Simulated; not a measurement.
Rows from a G0W0 calculation on MoSSe/MoSSe (bilayer of trigonal-prismatic sheets) (G0W0 on PBE, plane waves, PAW; PAW set soft_1; 6×6×1 mesh, 555 empty bands, screening to 75 eV, PAW set soft_1 files), in eV. Spin-orbit coupling is left out.

| row | Σx | Σc | Vxc | Z |
| --- | --- | --- | --- | --- |
| A | -13.67 | -3.59 | -17.79 | 0.73 |
| B | -19.28 | 0.73 | -18.61 | 0.73 |
| C | -19.38 | 1.46 | -17.91 | 0.72 |
| D | -18.36 | 1.22 | -17.09 | 0.72 |
| E | -13.86 | -4.01 | -18.47 | 0.72 |
| F | -14.24 | -3.87 | -18.70 | 0.73 |

Which rows are filled states and which are empty ones, and how can one tell?

Filled: B, C and D. Empty: A, E and F. The sign of Σc tells: for a filled state bare exchange, which holds its interaction with itself, lies below Vxc (Σx − Vxc is -0.7 eV or lower here) and screening gives part back as a positive Σc. For an empty state Σx lies above Vxc (+4.1 eV or more) and the Coulomb hole leaves Σc negative.

Run time: 7.8 min on 4 threads of Intel Xeon Platinum 8375C at 2.90GHz (Ice Lake), shared host (G0W0, PBE, MoSeS, 6 atoms, k-mesh 6×6×1, cutoff 420 eV, 555 empty bands, screening cutoff 75 eV, contour deformation).

[Runs of the session that timed out or met a known fault of the program may be left out.]

[Cells called generated may have been cut or substituted from an entry of the Crystallography Open Database or the Materials Project.]

[Hosts, paths, dates, database ids (printed as entryN), source tags and the programs' standing remarks are cut or masked in the printed files.]
